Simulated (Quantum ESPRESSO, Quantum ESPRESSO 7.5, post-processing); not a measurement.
**1T-HfSSe, 1 layer, stepped through biaxial strain**

Aim: how the results for 1T-HfSSe, 1 layer change with biaxial strain.

Method: plane-wave DFT, PBE, GBRV ultrasoft pseudopotentials, in Quantum ESPRESSO 7.5.

This is a report of a sequence of runs, with most program output left out.

**1. Set-up**

The cell holds 3 atoms: 1 Se, 1 Hf and 1 S. Its edges and angles: a = 3.700 Å, b = 3.700 Å, c = 18.362 Å, α = 90.0°, β = 90.0°, γ = 120.0°. It derives from HfSSe. Vacuum lies along c.

Set-up: Cell and atoms are first relaxed; each strained cell is then held and the atoms relax in it. A periodic run with 15 Å of vacuum in the starting cell and a dipole correction gives the vacuum levels, and bands follow along a path.

Members -2, -1, 0, 1 and 2 took the same steps and show in the table alone.

This sheet is a model structure: its symmetry is held, and its stability is not tested here.

**2. Variable-cell relaxation of the reference**

What the set-up leaves free in this member is relaxed.

ref.relax.in

```
&control
  prefix = 'ref.relax'
  outdir = './out'
  pseudo_dir = './pseudo'
  nstep = 80
  forc_conv_thr = 0.0004
  calculation = 'vc-relax'
  etot_conv_thr = 1e-06
/
&system
  ibrav = 0
  nat = 3
  ntyp = 3
  ecutwfc = 50
  ecutrho = 250
  occupations = 'smearing'
  smearing = 'fd'
  degauss = 0.004
/
&electrons
  conv_thr = 1e-09
  mixing_beta = 0.4
  electron_maxstep = 120
  mixing_mode = 'plain'
/
&ions
/
&cell
  cell_dofree = '2Dxy'
  press_conv_thr = 0.3
/
ATOMIC_SPECIES
  Se  78.9710  se_pbe_v1.uspp.F.UPF
  Hf  178.4900  hf_pbe_v1.uspp.F.UPF
  S   32.0600  s_pbe_v1.4.uspp.F.UPF
CELL_PARAMETERS angstrom
  3.70000000000000 0.00000000000000 0.00000000000000
  -1.85000000000000 3.20429399400242 0.00000000000000
  0.00000000000000 0.00000000000000 18.36212157517727
ATOMIC_POSITIONS crystal
  Se  0.666666666700 0.333333333300 0.408449533966
  Hf  0.000000000000 0.000000000000 0.506608819506
  S   0.333333333300 0.666666666700 0.591550466034
K_POINTS automatic
  12 12 1 0 0 0
```

Started as:

```
$ OMP_NUM_THREADS=1 mpirun -n 4 pw.x -nk 4 -in ref.relax.in > ref.relax.out
```

Wall time 5.5 min (4 MPI ranks of Arm Neoverse V1, shared host); peak memory 1.1 GiB.

The steps of the relaxation:

```csv
step,energy less that of the first step (eV),largest force (eV/Å),volume (Å³)
1,0.0000,1.7387,217.70
2,-0.1175,1.3738,216.54
3,-0.2121,0.9417,215.38
4,-0.2831,0.2661,213.95
5,-0.2887,0.0429,213.92
6,-0.2905,0.0126,214.38
7,-0.2922,0.0079,214.91
8,-0.2944,0.0113,215.70
9,-0.2970,0.0129,216.88
10,-0.2988,0.0099,218.67
11,-0.2990,0.0053,219.29
12,-0.2990,0.0026,219.31
13,-0.2986,0.0018,219.31
```

```csv
cell as run,before,after,change
a (Å),3.700,3.714,+0.4 %
b (Å),3.700,3.714,+0.4 %
```

The atoms that moved most (Å, along periodic axes as changes of fractional coordinates times the final cell, across vacuum about the mean position):

```csv
atom,dx,dy,dz,length
Se1,0.000,0.000,0.176,0.176
S3,0.000,0.000,-0.174,0.174
```

Final coordinates:

```xyz
3
Lattice="3.7136 0.0000 0.0000 -1.8568 3.2161 0.0000 0.0000 0.0000 18.3621" Properties=species:S:1:pos:R:3
Se    1.8568    1.0720    7.6757
Hf    0.0000    0.0000    9.3006
S     0.0000    2.1441   10.6882
```

 The last row is no step: it is a fresh SCF in the final cell with a new plane-wave basis, +0 meV from the row before.

Read from the output:

- free energy: -3088.3480 eV
- Fermi energy: -1.091 eV

**3. Relaxation with pw.x, -4 %**

m0.relax.in

```
&control
  prefix = 'm0.relax'
  outdir = './out'
  pseudo_dir = './pseudo'
  nstep = 40
  forc_conv_thr = 0.0003
  calculation = 'relax'
  tstress = .true.
/
&system
  ibrav = 0
  nat = 3
  ntyp = 3
  ecutwfc = 50
  ecutrho = 250
  occupations = 'smearing'
  smearing = 'fd'
  degauss = 0.002
/
&electrons
  conv_thr = 1e-09
  mixing_beta = 0.4
  electron_maxstep = 120
  mixing_mode = 'plain'
/
&ions
/
ATOMIC_SPECIES
  Se  78.9710  se_pbe_v1.uspp.F.UPF
  Hf  178.4900  hf_pbe_v1.uspp.F.UPF
  S   32.0600  s_pbe_v1.4.uspp.F.UPF
CELL_PARAMETERS angstrom
  3.56508485568000 0.00000000000000 0.00000000000000
  -1.78254242784000 3.08745405120000 0.00000000000000
  0.00000000000000 0.00000000000000 18.36212157500000
ATOMIC_POSITIONS crystal
  Se  0.666666666700 0.333333333300 0.418020281900
  Hf  0.000000000000 0.000000000000 0.506512135400
  S   0.333333333300 0.666666666700 0.582076402300
K_POINTS automatic
  12 12 1 0 0 0
```

Started as:

```
$ OMP_NUM_THREADS=1 mpirun -n 4 pw.x -nk 4 -in m0.relax.in > m0.relax.out
```

Elapsed: 1.9 min, on 4 MPI ranks; peak memory 0.99 GiB; 7.6 min of CPU time.

The steps of the relaxation:

```csv
step,energy less that of the first step (eV),largest force (eV/Å)
1,0.0000,0.8780
2,-0.0252,0.6297
3,-0.0439,0.3646
4,-0.0540,0.0169
5,-0.0540,0.0062
```

The atoms that moved most (Å):

```csv
atom,dx,dy,dz,length
S3,0.000,0.000,0.067,0.067
Se1,0.000,0.000,-0.063,0.063
```

The relaxed structure:

```
Se Hf S
1.0
     3.56508    0.00000    0.00000
    -1.78254    3.08745    0.00000
     0.00000    0.00000   18.36212
Se Hf S
1 1 1
Direct
  0.66667 0.33333 0.41459
  0.00000 0.00000 0.50631
  0.33333 0.66667 0.58571
```

The relaxation lowers the energy by 18 meV an atom.

Read from the output:

* free energy: -3088.2371 eV
* Fermi energy: -0.6345 eV

**4. SCF with pw.x, -4 %**

The self-consistent run of this member.

m0.scf.in

```
&control
  prefix = 'm0.scf'
  outdir = './out'
  pseudo_dir = './pseudo'
  calculation = 'scf'
  tprnfor = .true.
  tefield = .true.
  dipfield = .true.
/
&system
  ibrav = 0
  nat = 3
  ntyp = 3
  ecutwfc = 40
  ecutrho = 200
  occupations = 'smearing'
  smearing = 'fd'
  degauss = 0.002
  edir = 3
  emaxpos = 0.97
  eopreg = 0.04
  eamp = 0.0
  nbnd = 16
/
&electrons
  conv_thr = 1e-09
  mixing_beta = 0.4
  electron_maxstep = 120
  mixing_mode = 'plain'
/
ATOMIC_SPECIES
  Se  78.9710  se_pbe_v1.uspp.F.UPF
  Hf  178.4900  hf_pbe_v1.uspp.F.UPF
  S   32.0600  s_pbe_v1.4.uspp.F.UPF
CELL_PARAMETERS angstrom
  3.56508485568000 0.00000000000000 0.00000000000000
  -1.78254242784000 3.08745405120000 0.00000000000000
  0.00000000000000 0.00000000000000 18.36212157500000
ATOMIC_POSITIONS crystal
  Se  0.666666666700 0.333333333300 0.414588349200
  Hf  0.000000000000 0.000000000000 0.506312069800
  S   0.333333333300 0.666666666700 0.585708400700
K_POINTS automatic
  12 12 1 0 0 0
```

Started as:

```
$ OMP_NUM_THREADS=1 mpirun -n 4 pw.x -nk 4 -in m0.scf.in > m0.scf.out
```

Elapsed: 61 s, on 4 MPI ranks; peak memory 0.81 GiB; 4.1 min of CPU time.

Read from the output:

- free energy: -3088.2276 eV
- Fermi energy: -0.6389 eV
- dipole along the normal: -0.003060 e·Å
- valence top, on the run's zero: -0.7834 eV
- conduction bottom, on the run's zero: -0.4775 eV
- gap by band count: 0.3059 eV

**5. Electrostatic potential, -4 %**

plot_num = 11 writes the bare and Hartree potential, from which vacuum levels or, in a crystal, the mean potential are read.

m0.pot.in

```
&inputpp
  prefix = 'm0.scf'
  outdir = './out'
  filplot = 'm0.pot.dat'
  plot_num = 11
/
```

Started as:

```
$ OMP_NUM_THREADS=1 mpirun -n 4 pp.x -in m0.pot.in > m0.pot.out
```

Run time: 1.3 s. Hardware: 4 MPI ranks; peak memory 0.14 GiB.

This step gave:

| Item | Value |
| --- | --- |
| slope of the potential above | 6.83e-5 eV/Å |
| upper vacuum line continued to the top atoms, over the valence top | 5.445 eV |
| slope of the potential below | -3.64e-5 eV/Å |
| lower vacuum line continued to the bottom atoms, over the valence top | 5.395 eV |
| vacuum level at the upper face over the valence top of the mesh | 5.445 eV |
| vacuum level at the lower face over the valence top of the mesh | 5.395 eV |

Electrostatic potential energy of an electron, with the sawtooth; zero at the highest filled level of the SCF mesh. Potential energy, planar mean against z:

```csv
z (Å),"potential energy, planar mean (eV)"
0,5.41
1,5.39
2,5.39
3,5.39
4,5.39
5,5.38
6,5.04
7,-1.89
8,-9.15
9,-6.07
10,-6.14
11,-7.77
12,4.64
13,5.41
14,5.44
15,5.44
16,5.45
17,5.45
18,5.43
```

**6. Bands along a path, -4 %**

Bands along a path place the edges.

m0.bands.in is the input of step 4 with these lines changed:

```diff
@@ -1,7 +1,6 @@
 &control
-  prefix = 'm0.scf'
+  prefix = 'm0.bands'
   outdir = './out'
   pseudo_dir = './pseudo'
-  calculation = 'scf'
-  tprnfor = .true.
+  calculation = 'bands'
   tefield = .true.
@@ -22,6 +21,6 @@
   eamp = 0.0
-  nbnd = 16
+  nbnd = 18
 /
 &electrons
-  conv_thr = 1e-09
+  conv_thr = 1e-07
   mixing_beta = 0.4
@@ -42,3 +41,7 @@
   S   0.333333333300 0.666666666700 0.585708400700
-K_POINTS automatic
-  12 12 1 0 0 0
+K_POINTS crystal_b
+4
+  0.0000000000 0.0000000000 0.0000000000 12
+  0.5000000000 0.0000000000 0.0000000000 12
+  0.3333333333 0.3333333333 0.0000000000 12
+  0.0000000000 0.0000000000 0.0000000000 1
```

Started as:

```
$ cp -r out/m0.scf.save out/m0.bands.save
$ cp out/m0.scf.xml out/m0.bands.xml
$ OMP_NUM_THREADS=1 mpirun -n 4 pw.x -nk 4 -in m0.bands.in > m0.bands.out
```

Wall time 28 s (4 MPI ranks); peak memory 0.34 GiB.

Read from the output:

| Item | Value |
| --- | --- |
| conduction bottom, on the run's zero | -0.4776 eV |
| gap by band count | 0.3058 eV |

Band numbers count within the set of bands kept for display. The electronic bands at the labelled points (eV, zero at the highest filled level of the SCF mesh; v1 is the highest filled band, c1 the lowest empty one):

```csv
point,v4,v3,v2,v1,c1,c2,c3,c4
Γ,-2.86,-1.76,0.00,0.00,1.53,1.53,1.79,4.10
halfway,-2.94,-2.74,-1.32,-0.99,0.85,2.78,2.85,4.34
M,-3.14,-2.89,-1.99,-1.16,0.31,3.79,4.05,5.08
halfway,-3.17,-2.88,-2.41,-2.03,1.32,3.43,3.56,4.87
K,-3.90,-2.71,-2.55,-2.45,2.50,2.76,2.89,5.31
halfway,-3.29,-2.67,-1.85,-1.26,1.59,2.00,3.50,4.35
Γ,-2.86,-1.76,0.00,0.00,1.53,1.53,1.79,4.10
```

Along this path the valence top lies at Γ and the conduction bottom at M.

**7. Relaxing the ions, -3 %**

m1.relax.in

```
&control
  prefix = 'm1.relax'
  outdir = './out'
  pseudo_dir = './pseudo'
  nstep = 40
  forc_conv_thr = 0.0003
  calculation = 'relax'
  tstress = .true.
/
&system
  ibrav = 0
  nat = 3
  ntyp = 3
  ecutwfc = 50
  ecutrho = 250
  occupations = 'smearing'
  smearing = 'fd'
  degauss = 0.002
/
&electrons
  conv_thr = 1e-09
  mixing_beta = 0.4
  electron_maxstep = 120
  mixing_mode = 'plain'
/
&ions
/
ATOMIC_SPECIES
  Se  78.9710  se_pbe_v1.uspp.F.UPF
  Hf  178.4900  hf_pbe_v1.uspp.F.UPF
  S   32.0600  s_pbe_v1.4.uspp.F.UPF
CELL_PARAMETERS angstrom
  3.60222115626000 0.00000000000000 0.00000000000000
  -1.80111057813000 3.11961503090000 0.00000000000000
  0.00000000000000 0.00000000000000 18.36212157500000
ATOMIC_POSITIONS crystal
  Se  0.666666666700 0.333333333300 0.418020281900
  Hf  0.000000000000 0.000000000000 0.506512135400
  S   0.333333333300 0.666666666700 0.582076402300
K_POINTS automatic
  12 12 1 0 0 0
```

Started as:

```
$ OMP_NUM_THREADS=1 mpirun -n 4 pw.x -nk 4 -in m1.relax.in > m1.relax.out
```

It took 2 min on 4 MPI ranks; peak memory 1 GiB; 7.8 min of CPU time.

Step by step:

```csv
step,energy less that of the first step (eV),largest force (eV/Å)
1,0.0000,0.6357
2,-0.0133,0.4648
3,-0.0235,0.2810
4,-0.0296,0.0216
5,-0.0296,0.0046
```

The atoms that moved most (Å):

```csv
atom,dx,dy,dz,length
S3,0.000,0.000,0.050,0.050
Se1,0.000,0.000,-0.047,0.047
```

The relaxed structure:

```
Se Hf S
1.0
     3.60222    0.00000    0.00000
    -1.80111    3.11962    0.00000
     0.00000    0.00000   18.36212
Se Hf S
1 1 1
Direct
  0.66667 0.33333 0.41543
  0.00000 0.00000 0.50636
  0.33333 0.66667 0.58482
```

The relaxation lowers the energy by 10 meV an atom.

Read from the output:

```
free energy  : -3088.2879 eV
Fermi energy : -0.7514 eV
```

**8. SCF with pw.x, -3 %**

m1.scf.in

```
&control
  prefix = 'm1.scf'
  outdir = './out'
  pseudo_dir = './pseudo'
  calculation = 'scf'
  tprnfor = .true.
  tefield = .true.
  dipfield = .true.
/
&system
  ibrav = 0
  nat = 3
  ntyp = 3
  ecutwfc = 40
  ecutrho = 200
  occupations = 'smearing'
  smearing = 'fd'
  degauss = 0.002
  edir = 3
  emaxpos = 0.97
  eopreg = 0.04
  eamp = 0.0
  nbnd = 16
/
&electrons
  conv_thr = 1e-09
  mixing_beta = 0.4
  electron_maxstep = 120
  mixing_mode = 'plain'
/
ATOMIC_SPECIES
  Se  78.9710  se_pbe_v1.uspp.F.UPF
  Hf  178.4900  hf_pbe_v1.uspp.F.UPF
  S   32.0600  s_pbe_v1.4.uspp.F.UPF
CELL_PARAMETERS angstrom
  3.60222115626000 0.00000000000000 0.00000000000000
  -1.80111057813000 3.11961503090000 0.00000000000000
  0.00000000000000 0.00000000000000 18.36212157500000
ATOMIC_POSITIONS crystal
  Se  0.666666666700 0.333333333300 0.415433589300
  Hf  0.000000000000 0.000000000000 0.506356162100
  S   0.333333333300 0.666666666700 0.584819068200
K_POINTS automatic
  12 12 1 0 0 0
```

Started as:

```
$ OMP_NUM_THREADS=1 mpirun -n 4 pw.x -nk 4 -in m1.scf.in > m1.scf.out
```

It took 60 s on 4 MPI ranks; peak memory 0.65 GiB.

This step gave:

* free energy: -3088.2784 eV
* Fermi energy: -0.7557 eV
* dipole along the normal: -0.002040 e·Å
* valence top, on the run's zero: -0.9775 eV
* conduction bottom, on the run's zero: -0.5160 eV
* gap by band count: 0.4615 eV

**9. Relaxation with pw.x, 3 %**

m7.relax.in

```
&control
  prefix = 'm7.relax'
  outdir = './out'
  pseudo_dir = './pseudo'
  nstep = 40
  forc_conv_thr = 0.0003
  calculation = 'relax'
  tstress = .true.
/
&system
  ibrav = 0
  nat = 3
  ntyp = 3
  ecutwfc = 50
  ecutrho = 250
  occupations = 'smearing'
  smearing = 'fd'
  degauss = 0.002
/
&electrons
  conv_thr = 1e-09
  mixing_beta = 0.4
  electron_maxstep = 120
  mixing_mode = 'plain'
/
&ions
/
ATOMIC_SPECIES
  Se  78.9710  se_pbe_v1.uspp.F.UPF
  Hf  178.4900  hf_pbe_v1.uspp.F.UPF
  S   32.0600  s_pbe_v1.4.uspp.F.UPF
CELL_PARAMETERS angstrom
  3.82503895974000 0.00000000000000 0.00000000000000
  -1.91251947987000 3.31258090910000 0.00000000000000
  0.00000000000000 0.00000000000000 18.36212157500000
ATOMIC_POSITIONS crystal
  Se  0.666666666700 0.333333333300 0.418020281900
  Hf  0.000000000000 0.000000000000 0.506512135400
  S   0.333333333300 0.666666666700 0.582076402300
K_POINTS automatic
  12 12 1 0 0 0
```

Started as:

```
$ OMP_NUM_THREADS=1 mpirun -n 4 pw.x -nk 4 -in m7.relax.in > m7.relax.out
```

It took 2.8 min on 4 MPI ranks; peak memory 1.1 GiB; 11 min of CPU time.

Step by step:

```csv
step,energy less that of the first step (eV),largest force (eV/Å)
1,0.0000,0.5101
2,-0.0091,0.4090
3,-0.0168,0.2980
4,-0.0239,0.1301
5,-0.0256,0.0021
6,-0.0256,0.0006
```

The atoms that moved most (Å):

```csv
atom,dx,dy,dz,length
S3,0.000,0.000,-0.053,0.053
Se1,0.000,0.000,0.050,0.050
```

The relaxed structure:

```xyz
3
Lattice="3.8250 0.0000 0.0000 -1.9125 3.3126 0.0000 0.0000 0.0000 18.3621" Properties=species:S:1:pos:R:3
Se    1.9125    1.1042    7.7256
Hf    0.0000    0.0000    9.3035
S     0.0000    2.2084   10.6354
```

The relaxation lowers the energy by 9 meV an atom.

This step gave:

```
free energy  : -3088.2895 eV
Fermi energy : -1.316 eV
```

**10. Ground state, 3 %**

m7.scf.in

```
&control
  prefix = 'm7.scf'
  outdir = './out'
  pseudo_dir = './pseudo'
  calculation = 'scf'
  tprnfor = .true.
  tefield = .true.
  dipfield = .true.
/
&system
  ibrav = 0
  nat = 3
  ntyp = 3
  ecutwfc = 40
  ecutrho = 200
  occupations = 'smearing'
  smearing = 'fd'
  degauss = 0.002
  edir = 3
  emaxpos = 0.97
  eopreg = 0.04
  eamp = 0.0
  nbnd = 16
/
&electrons
  conv_thr = 1e-09
  mixing_beta = 0.4
  electron_maxstep = 120
  mixing_mode = 'plain'
/
ATOMIC_SPECIES
  Se  78.9710  se_pbe_v1.uspp.F.UPF
  Hf  178.4900  hf_pbe_v1.uspp.F.UPF
  S   32.0600  s_pbe_v1.4.uspp.F.UPF
CELL_PARAMETERS angstrom
  3.82503895974000 0.00000000000000 0.00000000000000
  -1.91251947987000 3.31258090910000 0.00000000000000
  0.00000000000000 0.00000000000000 18.36212157500000
ATOMIC_POSITIONS crystal
  Se  0.666666666700 0.333333333300 0.420733739300
  Hf  0.000000000000 0.000000000000 0.506669923100
  S   0.333333333300 0.666666666700 0.579205157100
K_POINTS automatic
  12 12 1 0 0 0
```

Started as:

```
$ OMP_NUM_THREADS=1 mpirun -n 4 pw.x -nk 4 -in m7.scf.in > m7.scf.out
```

Run time: 64 s. Hardware: 4 MPI ranks; peak memory 0.9 GiB; 4.3 min of CPU time.

This step gave:

* free energy: -3088.2813 eV
* Fermi energy: -1.326 eV
* dipole along the normal: 0.006079 e·Å
* valence top, on the run's zero: -1.953 eV
* conduction bottom, on the run's zero: -0.7338 eV
* gap by band count: 1.219 eV

**11. Relaxation with pw.x, 4 %**

m8.relax.in

```
&control
  prefix = 'm8.relax'
  outdir = './out'
  pseudo_dir = './pseudo'
  nstep = 40
  forc_conv_thr = 0.0003
  calculation = 'relax'
  tstress = .true.
/
&system
  ibrav = 0
  nat = 3
  ntyp = 3
  ecutwfc = 50
  ecutrho = 250
  occupations = 'smearing'
  smearing = 'fd'
  degauss = 0.002
/
&electrons
  conv_thr = 1e-09
  mixing_beta = 0.4
  electron_maxstep = 120
  mixing_mode = 'plain'
/
&ions
/
ATOMIC_SPECIES
  Se  78.9710  se_pbe_v1.uspp.F.UPF
  Hf  178.4900  hf_pbe_v1.uspp.F.UPF
  S   32.0600  s_pbe_v1.4.uspp.F.UPF
CELL_PARAMETERS angstrom
  3.86217526032000 0.00000000000000 0.00000000000000
  -1.93108763016000 3.34474188880000 0.00000000000000
  0.00000000000000 0.00000000000000 18.36212157500000
ATOMIC_POSITIONS crystal
  Se  0.666666666700 0.333333333300 0.418020281900
  Hf  0.000000000000 0.000000000000 0.506512135400
  S   0.333333333300 0.666666666700 0.582076402300
K_POINTS automatic
  12 12 1 0 0 0
```

Started as:

```
$ OMP_NUM_THREADS=1 mpirun -n 4 pw.x -nk 4 -in m8.relax.in > m8.relax.out
```

The job ended after 2.9 min (4 MPI ranks; peak memory 1.1 GiB).

Step by step:

```csv
step,energy less that of the first step (eV),largest force (eV/Å)
1,0.0000,0.6571
2,-0.0151,0.5334
3,-0.0282,0.3968
4,-0.0407,0.1898
5,-0.0444,0.0037
6,-0.0444,0.0009
```

The atoms that moved most (Å):

```csv
atom,dx,dy,dz,length
S3,0.000,0.000,-0.071,0.071
Se1,0.000,0.000,0.067,0.067
```

The relaxed structure:

```
Se Hf S
1.0
     3.86218    0.00000    0.00000
    -1.93109    3.34474    0.00000
     0.00000    0.00000   18.36212
Se Hf S
1 1 1
Direct
  0.66667 0.33333 0.42167
  0.00000 0.00000 0.50673
  0.33333 0.66667 0.57821
```

The relaxation lowers the energy by 15 meV an atom.

Numbers from this step:

```
free energy  : -3088.2473 eV
Fermi energy : -1.524 eV
```

**12. SCF with pw.x, 4 %**

m8.scf.in

```
&control
  prefix = 'm8.scf'
  outdir = './out'
  pseudo_dir = './pseudo'
  calculation = 'scf'
  tprnfor = .true.
  tefield = .true.
  dipfield = .true.
/
&system
  ibrav = 0
  nat = 3
  ntyp = 3
  ecutwfc = 40
  ecutrho = 200
  occupations = 'smearing'
  smearing = 'fd'
  degauss = 0.002
  edir = 3
  emaxpos = 0.97
  eopreg = 0.04
  eamp = 0.0
  nbnd = 16
/
&electrons
  conv_thr = 1e-09
  mixing_beta = 0.4
  electron_maxstep = 120
  mixing_mode = 'plain'
/
ATOMIC_SPECIES
  Se  78.9710  se_pbe_v1.uspp.F.UPF
  Hf  178.4900  hf_pbe_v1.uspp.F.UPF
  S   32.0600  s_pbe_v1.4.uspp.F.UPF
CELL_PARAMETERS angstrom
  3.86217526032000 0.00000000000000 0.00000000000000
  -1.93108763016000 3.34474188880000 0.00000000000000
  0.00000000000000 0.00000000000000 18.36212157500000
ATOMIC_POSITIONS crystal
  Se  0.666666666700 0.333333333300 0.421669684700
  Hf  0.000000000000 0.000000000000 0.506728646800
  S   0.333333333300 0.666666666700 0.578210488200
K_POINTS automatic
  12 12 1 0 0 0
```

Started as:

```
$ OMP_NUM_THREADS=1 mpirun -n 4 pw.x -nk 4 -in m8.scf.in > m8.scf.out
```

Elapsed: 72 s, on 4 MPI ranks; peak memory 0.91 GiB; 4.8 min of CPU time.

Numbers from this step:

| Quantity | Value |
| --- | --- |
| free energy | -3088.2398 eV |
| Fermi energy | -1.424 eV |
| dipole along the normal | 0.007662 e·Å |
| valence top, on the run's zero | -2.086 eV |
| conduction bottom, on the run's zero | -0.7674 eV |
| gap by band count | 1.319 eV |

**13. The series side by side**

The series in one table, energies over the lowest:

```csv
biaxial strain,energy (eV),gap along the path (eV),upper vacuum level over the valence top of the mesh (eV),lower vacuum level over that top (eV)
-4 %,0.1109,0.3058,5.445,5.395
-3 %,0.0601,0.4614,5.552,5.519
-2 %,0.0254,0.6082,5.65,5.637
-1 %,0.0057,0.7461,5.741,5.747
0 %,0.0000,0.8759,5.823,5.851
1 %,0.0075,0.9979,5.899,5.947
2 %,0.0272,1.112,5.97,6.036
3 %,0.0585,1.219,6.032,6.118
4 %,0.1007,1.319,6.087,6.195
```

**14. Worked from the printed numbers**

A parabola through the energies within ±2 % has E = 65.75 eV × ε² +0.056 eV × ε; for the curvature, over A = 11.943 Å² this is 65.75 × 1/11.943 × 16.02 = 88 N/m.

**15. Outcome**

```yaml
c11_c12: 88 N/m
gap_along_the_path_at_minus_4_and_at_4: 0.31, 1.32 eV
upper_vacuum_level_over_the_valence_top_of_the_mesh_at_minus_4_and_at_4: 5.45, 6.09 eV
lower_vacuum_level_over_that_top_at_minus_4_and_at_4: 5.39, 6.19 eV
```

The series holds 9 members; C11 + C12: 88 N/m (PBE, GBRV ultrasoft). The energy is lowest near zero strain. From -4 % to 4 % the gap along the path rises from 0.31 to 1.32 eV. From -4 % to 4 % the upper vacuum level over the valence top of the mesh rises from 5.45 to 6.09 eV. From -4 % to 4 % the lower vacuum level over that top rises from 5.39 to 6.19 eV. Semilocal gaps are too small; the 1×1 cell can't ripple over many cells under compression as a free sheet would. No spin-orbit coupling.

[Logs are printed without paths, hosts, clocks, repeated set-up lines and the standing remarks that a program may print on its own settings, such as how far it seeks lower states.]

[Hosts, paths, dates, database ids (printed as entryN), source tags and the programs' standing remarks are cut or masked in the printed files.]

[Maps of the electrostatic potential energy from the unnamed code leave out the sawtooth potential of an applied field or a dipole correction, so their vacuum need not be flat; planar profiles and work functions include it.]
